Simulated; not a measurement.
# SiC/AlN/Hf: a contact from a semiconductor to a metal, part 2 of 5

Aim: where the metal's Fermi level sits in the semiconductor's gap in SiC/AlN/Hf, and what the stack passes. The semiconductor is SiC zinc blende(111), undoped, with its far face capped by hydrogen, and the metal is Hf hcp(0001), with AlN zinc blende(111) between them (whole bilayers). After relaxation the nearest pair at the metal is Hf–Al at 3.23 Å, at a slant. The common net has a side of 3.097 Å, which strains the semiconductor by +0.0 %, the layer between by -0.5 % and the metal by -3.2 %, against typed lattice constants near PBE's. The first steps treat the bulk crystals alone.

PBE DFT, plane waves, PAW files (the session's first sound run).

So far. Step 2 (Layer spacing of the electrode, 6 atoms, electrode SiC …): Little changed from the start: no atom moved by 0.005 Å and no cell edge by 0.1 %.

**4. Relaxing the interfaces**

System of this step: SiC/AlN/Hf. The cell holds 18 atoms: 3 C, 3 Si, 3 N, 3 Al, 5 Hf and 1 H. Cell: a = 3.097 Å, b = 3.097 Å, c = 42.043 Å, α = 90.0°, β = 90.0°, γ = 120.0°. Vacuum lies along c.

The bonds at the contact set its dipole, and with it the barrier heights, so the interface is relaxed first in a short slab. The dipole correction removes the field between the unlike outer faces.

Input file input.yaml:

```yaml
crystal:
  lattice:
    - [3.097, 0.0, 0.0]
    - [-1.5485, 2.6820806755, 0.0]
    - [0.0, 0.0, 42.04299092]
  atoms:
    - { symbol: C, position: [0.0, 0.0, 0.1902814197] }
    - { symbol: Si, position: [0.33333333, 0.66666667, 0.2053188083] }
    - { symbol: C, position: [0.33333333, 0.66666667, 0.250430974] }
    - { symbol: Si, position: [0.66666667, 0.33333333, 0.2654683626] }
    - { symbol: C, position: [0.66666667, 0.33333333, 0.3105805283] }
    - { symbol: Si, position: [0.0, 0.0, 0.3256179169] }
    - { symbol: "N", position: [0.0, 0.0, 0.3700961988] }
    - { symbol: Al, position: [0.33333333, 0.66666667, 0.3852503126] }
    - { symbol: "N", position: [0.33333333, 0.66666667, 0.430712654] }
    - { symbol: Al, position: [0.66666667, 0.33333333, 0.4458667678] }
    - { symbol: "N", position: [0.66666667, 0.33333333, 0.4913291092] }
    - { symbol: Al, position: [0.0, 0.0, 0.506483223] }
    - { symbol: Hf, position: [0.33333333, 0.66666667, 0.5640755992] }
    - { symbol: Hf, position: [0.66666667, 0.33333333, 0.6254863445] }
    - { symbol: Hf, position: [0.33333333, 0.66666667, 0.6868970898] }
    - { symbol: Hf, position: [0.66666667, 0.33333333, 0.748307835] }
    - { symbol: Hf, position: [0.33333333, 0.66666667, 0.8097185803] }
    - { symbol: H, position: [0.0, 0.0, 0.1641177245] }
kpoints:
  mp_grid: { grid: [8, 8, 1] }
scf:
  occupations: { method: fermi_dirac, width: 0.1 }
  max_iter: 150
hamiltonian:
  xc: pbe
efield:
  axis: 3
  dipole_correction: true
relax:
  f_tol: 0.04
  max_steps: 60
output:
  forces: true
```

On the command line:

```sh
$ dft run input.yaml --threads 4 --pin off --max-ram 12288MiB --backend cpu --events-out ev --progress --plain --runs-dir out
```

Numbers of over 12 decimals in the logs are rounded to 6 here.

The log of the run:

```text
[...]
Crystal: 18 atoms, lattice volume = 349.226 Å³
Basis set: ecut = 420 eV, 6777 PW (Γ), exchange–correlation on 48×48×576 points (8 copies of the dense FFT grid, shifted against one another)
Bands: 108, of which v1, the nominal top of the filled ones, is band 90 counted from 1 (89 counted from 0)
Symmetry: 6 space group operations
[...]
k-points: 10 of 64 (time reversal used)
[...]
SCF iter   1: F=—  HF=-84055.404657 eV  |F-HF|=—  |Δ(HF+E_count)|=         —  Δρ=1.00e-2  dr2=2.94e1  ethr=1.77e-3  p=-0.030 e·Å  D=-1.54e-2 V/Å  ΔV_dip=0.65 eV  dr2_dipole=1.14e1  V_vac-E_F(+/−)=4.49/3.84 eV  ⟨swp⟩=7.2  Hψ=4971  notcnv=0  defer=14
efield: sawtooth ramp at fractional position 0.9369 (placed from the atoms, in the widest stretch of the axis that holds none; the zero of the levels goes with the place), width 0.1000; the density the first Hamiltonian is built on has a dipole p = -0.030 e·Å; the dipole correction subtracts the counter field D = -1.54e-2 V/Å, which shifts the + side's vacuum level by +0.65 eV against the − side's; the planar-averaged density in the ramp window peaks in size at 2.5e-4 e/Å³
[...]
SCF iter   2: F=—  HF=-84057.291339 eV  |F-HF|=—  |Δ(HF+E_count)|=    1.89e0  Δρ=2.28e-2  dr2=2.39e2  ethr=1.77e-3  p=-0.051 e·Å  D=-2.64e-2 V/Å  ΔV_dip=1.11 eV  dr2_dipole=1.88e2  V_vac-E_F(+/−)=4.72/3.61 eV  ⟨swp⟩=7.2  Hψ=2191  notcnv=0  defer=32  recentre
[...]
SCF iter  12: F=-84054.708969 eV  HF=-84054.709036 eV  |F-HF|=6.63e-5  |Δ(HF+E_count)|=   2.08e-6  Δρ=2.07e-5  dr2=3.31e-5  ethr=2.23e-8  p=-0.104 e·Å  D=-5.37e-2 V/Å  ΔV_dip=2.26 eV  dr2_dipole=3.50e-5  V_vac-E_F(+/−)=4.43/2.17 eV  ⟨swp⟩=4.0  Hψ=4043  notcnv=0
WARN: efield: at this solve's end the planar-averaged density reaches 1.21e-4 e/Å³ inside the ramp window [0.9131, 0.0607] (bound 1e-5 e/Å³); the window's nearer edge stands 4.35 Å from this solve's nearest atom along the axis. Its work functions, free energy, forces, stress, dipole, levels and responses can be off, and this figure does not tell by how much. The cell may have no vacuum along `efield.axis`. A short vacuum, a low `basis.ecutwfc` or `basis.ecutrho_ratio` and negative occupations (`scf.occupations.method`) can put density there. See the manual's quickstart, § The vacuum guard
SCF 1 converged in 12 iterations: F = -84054.708969 eV  dr2 = 3.31e-5
[...]
relax step   1: F+E_penalty+E_count = -84054.70896941 eV  Δ(F+E_penalty+E_count) = +0.000e0 eV  max|allowed force component| = 1.546e0 eV/Å  Δτ_max = 0.0000 Å  (12 SCF iters, dr2 threshold 4.00e-5 eV, accepted)
[...]
SCF iter   1: F=—  HF=-84055.129181 eV  |F-HF|=—  |Δ(HF+E_count)|=         —  Δρ=7.71e-3  dr2=1.23e0  ethr=6.79e-4  p=-0.104 e·Å  D=-5.37e-2 V/Å  ΔV_dip=2.26 eV  dr2_dipole=1.03e-2  V_vac-E_F(+/−)=4.46/2.20 eV  ⟨swp⟩=1.2  Hψ=3547  notcnv=0  defer=12
efield: sawtooth ramp at fractional position 0.9369 (handed on by an earlier solve), width 0.1000; the density the first Hamiltonian is built on has a dipole p = -0.104 e·Å; the dipole correction subtracts the counter field D = -5.37e-2 V/Å, which shifts the + side's vacuum level by +2.26 eV against the − side's; the planar-averaged density in the ramp window peaks in size at 1.0e-4 e/Å³
[...]
SCF iter   2: F=—  HF=-84055.112895 eV  |F-HF|=—  |Δ(HF+E_count)|=   1.63e-2  Δρ=6.89e-3  dr2=1.33e0  ethr=6.79e-4  p=-0.132 e·Å  D=-6.82e-2 V/Å  ΔV_dip=2.87 eV  dr2_dipole=8.96e-2  V_vac-E_F(+/−)=4.38/1.52 eV  ⟨swp⟩=3.9  Hψ=2629  notcnv=0  defer=13
[...]
SCF iter   6: F=-84054.977798 eV  HF=-84054.977801 eV  |F-HF|=2.57e-6  |Δ(HF+E_count)|=   1.37e-5  Δρ=9.27e-5  dr2=2.87e-5  ethr=5.59e-8  p=-0.110 e·Å  D=-5.71e-2 V/Å  ΔV_dip=2.40 eV  dr2_dipole=7.75e-6  V_vac-E_F(+/−)=4.42/2.02 eV  ⟨swp⟩=3.8  Hψ=4490  notcnv=0
[...]
SCF 2 converged in 6 iterations: F = -84054.977798 eV  dr2 = 2.87e-5
relax step   2: F+E_penalty+E_count = -84054.97779827 eV  Δ(F+E_penalty+E_count) = -2.688e-1 eV  max|allowed force component| = 8.744e-1 eV/Å  Δτ_max = 0.1949 Å  (6 SCF iters, dr2 threshold 1.00e-4 eV, accepted)
SCF iter   1: F=—  HF=-84055.251955 eV  |F-HF|=—  |Δ(HF+E_count)|=         —  Δρ=1.11e-2  dr2=8.02e0  ethr=3.10e-3  p=-0.110 e·Å  D=-5.71e-2 V/Å  ΔV_dip=2.40 eV  dr2_dipole=1.83e0  V_vac-E_F(+/−)=4.44/2.04 eV  ⟨swp⟩=4.1  Hψ=2797  notcnv=0  defer=3
[...]
SCF iter   7: F=-84055.090838 eV  HF=-84055.090844 eV  |F-HF|=6.16e-6  |Δ(HF+E_count)|=   6.29e-6  Δρ=3.79e-5  dr2=1.36e-5  ethr=2.67e-8  p=-0.114 e·Å  D=-5.91e-2 V/Å  ΔV_dip=2.49 eV  dr2_dipole=3.24e-6  V_vac-E_F(+/−)=4.44/1.96 eV  ⟨swp⟩=5.0  Hψ=4056  notcnv=0
[...]
SCF 3 converged in 7 iterations: F = -84055.090838 eV  dr2 = 1.36e-5
relax step   3: F+E_penalty+E_count = -84055.09083809 eV  Δ(F+E_penalty+E_count) = -1.130e-1 eV  max|allowed force component| = 5.023e-1 eV/Å  Δτ_max = 0.1822 Å  (7 SCF iters, dr2 threshold 4.78e-5 eV, accepted)
[...]
relax step   4: F+E_penalty+E_count = -84055.10326889 eV  Δ(F+E_penalty+E_count) = -1.243e-2 eV  max|allowed force component| = 2.233e-1 eV/Å  Δτ_max = 0.0299 Å  (5 SCF iters, dr2 threshold 8.07e-5 eV, accepted)
[...]
relax step   5: F+E_penalty+E_count = -84055.10667523 eV  Δ(F+E_penalty+E_count) = -3.406e-3 eV  max|allowed force component| = 2.137e-2 eV/Å  Δτ_max = 0.0148 Å  (5 SCF iters, dr2 threshold 9.85e-6 eV, accepted)
[...]
SCF iter   5: F=-84055.106679 eV  HF=-84055.106679 eV  |F-HF|=1.46e-9  |Δ(HF+E_count)|=   7.09e-9  Δρ=1.62e-6  dr2=3.45e-8  ethr=5.59e-11  p=-0.113 e·Å  D=-5.83e-2 V/Å  ΔV_dip=2.45 eV  dr2_dipole=3.60e-9  V_vac-E_F(+/−)=4.43/1.98 eV  ⟨swp⟩=5.1  Hψ=3788  notcnv=0
[...]
SCF 6 converged in 5 iterations: F = -84055.106679 eV  dr2 = 3.45e-8
relax step   6: F+E_penalty+E_count = -84055.10667945 eV  Δ(F+E_penalty+E_count) = -4.220e-6 eV  max|allowed force component| = 2.222e-2 eV/Å  Δτ_max = 0.0000 Å  (5 SCF iters, accepted)
SCF converged after 5 iterations
Free energy (F): -84055.106679 eV
[...]
Internal energy: -84054.932108 eV  (E = F + TS)
E sigma→0 (E₀):  -84055.019394 eV
Entropy (-TS):   -0.174572 eV (-9.698 meV/atom)
Fermi energy:    9.308423 eV
Dipole field:    D = -0.058251 V/Å  (p = -0.112421 e·Å, saw-weighted, corrected)
Work function:   Φ+ = 4.4263 eV (in doubt: plateau slope 1.8e-2 eV/Å)   Φ− = 1.9801 eV
Levels:          The Fermi level and band energies are counted from a zero that moves with the ramp; work functions are not
Vacuum region:   at the solve's end the planar-averaged density reaches 1.63e-4 e/Å³ inside the ramp window [0.9131, 0.0607] (bound 1e-5 e/Å³)
[...]
--- Forces (eV/Å), atoms counted from 1 ---
  atom   1  C     -0.00000000    -0.00000000     0.00356459
  atom   2  Si     0.00000000     0.00000000     0.00085856
  atom   3  C     -0.00000000    -0.00000000     0.00443173
  atom   4  Si     0.00000000     0.00000000    -0.00901710
  atom   5  C     -0.00000000    -0.00000000     0.00381617
  atom   6  Si     0.00000000     0.00000000    -0.00737646
  atom   7  N     -0.00000000    -0.00000000     0.00156169
  atom   8  Al     0.00000000     0.00000000     0.00700492
  atom   9  N     -0.00000000    -0.00000000     0.00340191
  atom  10  Al     0.00000000     0.00000000     0.01107718
  atom  11  N     -0.00000000    -0.00000000    -0.02222955
  atom  12  Al     0.00000000     0.00000000    -0.00274170
  atom  13  Hf    -0.00000000    -0.00000000     0.00049447
  atom  14  Hf     0.00000000     0.00000000     0.00173703
  atom  15  Hf    -0.00000000    -0.00000000     0.00007036
  atom  16  Hf     0.00000000     0.00000000     0.00164965
  atom  17  Hf    -0.00000000    -0.00000000     0.00194917
  atom  18  H      0.00000000     0.00000000    -0.00037339
  max |Σ_I F_I| component: 1.21e-4 eV/Å
--- Relaxed structure (6 steps of the walk, 6 accepted, 0 SCFs on fresh bases) ---
  F+E_penalty+E_count = -84055.10667945 eV   max|allowed force component| = 2.222e-2 eV/Å
  atoms:
    - { symbol: C, position: [1.4391779952674162e-17, -1.8617938113791636e-17, 0.189905] }
    - { symbol: Si, position: [0.333333, 0.666667, 0.204047] }
    - { symbol: C, position: [0.333333, 0.666667, 0.249191] }
    - { symbol: Si, position: [0.666667, 0.333333, 0.263971] }
    - { symbol: C, position: [0.666667, 0.333333, 0.309388] }
    - { symbol: Si, position: [1.4391779952674162e-17, -1.861793811379164e-17, 0.323594] }
    - { symbol: N, position: [1.4391779952674162e-17, -1.861793811379164e-17, 0.366425] }
    - { symbol: Al, position: [0.333333, 0.666667, 0.382987] }
    - { symbol: N, position: [0.333333, 0.666667, 0.427162] }
    - { symbol: Al, position: [0.666667, 0.333333, 0.443795] }
    - { symbol: N, position: [0.666667, 0.333333, 0.488127] }
    - { symbol: Al, position: [1.4391779952674162e-17, -1.8617938113791636e-17, 0.505784] }
    - { symbol: Hf, position: [0.333333, 0.666667, 0.569857] }
    - { symbol: Hf, position: [0.666667, 0.333333, 0.629216] }
    - { symbol: Hf, position: [0.333333, 0.666667, 0.691524] }
    - { symbol: Hf, position: [0.666667, 0.333333, 0.754698] }
    - { symbol: Hf, position: [0.333333, 0.666667, 0.812769] }
    - { symbol: H, position: [1.4391779952674165e-17, -1.8617938113791633e-17, 0.163599] }
```

Run time: 59 s. Hardware: 4 threads of Arm Neoverse V1, shared host; peak memory 1.2 GiB; 3.9 min of CPU time.

This run has no spin polarisation although its electron count is odd.

Relaxation path:

| step | energy less that of the first step (eV) | largest force component (eV/Å) |
| --- | --- | --- |
| 1 | 0.0000 | 1.5460 |
| 2 | -0.2688 | 0.8744 |
| 3 | -0.3819 | 0.5023 |
| 4 | -0.3943 | 0.2233 |
| 5 | -0.3977 | 0.0214 |
| 6 | -0.3977 | 0.0222 |

The run keeps the 6 symmetry operations that it works with, so distortions that break them were not tested.

The atoms that moved most (Å):

| atom | dx | dy | dz | length |
| --- | --- | --- | --- | --- |
| Hf16 | 0.000 | 0.000 | 0.269 | 0.269 |
| Hf13 | 0.000 | 0.000 | 0.243 | 0.243 |
| Hf15 | 0.000 | 0.000 | 0.195 | 0.195 |
| Hf14 | 0.000 | 0.000 | 0.157 | 0.157 |
| N7 | 0.000 | 0.000 | -0.154 | 0.154 |
| N9 | 0.000 | 0.000 | -0.149 | 0.149 |
| N11 | 0.000 | 0.000 | -0.135 | 0.135 |
| Hf17 | 0.000 | 0.000 | 0.128 | 0.128 |

The relaxed structure:

```cif
data_structure
_symmetry_space_group_name_H-M 'P 1'
_symmetry_Int_Tables_number 1
_cell_length_a 3.0970
_cell_length_b 3.0970
_cell_length_c 42.0430
_cell_angle_alpha 90.000
_cell_angle_beta 90.000
_cell_angle_gamma 120.000
_cell_volume 349.23
loop_
_atom_site_label
_atom_site_type_symbol
_atom_site_fract_x
_atom_site_fract_y
_atom_site_fract_z
_atom_site_occupancy
C1 C 0.00000 0.00000 0.18990 1
Si2 Si 0.33333 0.66667 0.20405 1
C3 C 0.33333 0.66667 0.24919 1
Si4 Si 0.66667 0.33333 0.26397 1
C5 C 0.66667 0.33333 0.30939 1
Si6 Si 0.00000 0.00000 0.32359 1
N7 N 0.00000 0.00000 0.36642 1
Al8 Al 0.33333 0.66667 0.38299 1
N9 N 0.33333 0.66667 0.42716 1
Al10 Al 0.66667 0.33333 0.44380 1
N11 N 0.66667 0.33333 0.48813 1
Al12 Al 0.00000 0.00000 0.50578 1
Hf13 Hf 0.33333 0.66667 0.56986 1
Hf14 Hf 0.66667 0.33333 0.62922 1
Hf15 Hf 0.33333 0.66667 0.69152 1
Hf16 Hf 0.66667 0.33333 0.75470 1
Hf17 Hf 0.33333 0.66667 0.81277 1
H18 H 0.00000 0.00000 0.16360 1
```

Numbers from this step:

* free energy: -84055.1067 eV
* Fermi energy: 9.308 eV

The largest force component on a free atom ends at 0.022 eV/Å. At one or more of this run's solves the program warned of density in the dipole ramp over its bound, where dipole, forces and levels can be off.

(Continued in part 3 of 5.)

[Logs are printed without paths, hosts, clocks, repeated set-up lines and the standing remarks that a program may print on its own settings, such as how far it seeks lower states.]

[Hosts, paths, dates, database ids (printed as entryN), source tags and the programs' standing remarks are cut or masked in the printed files.]
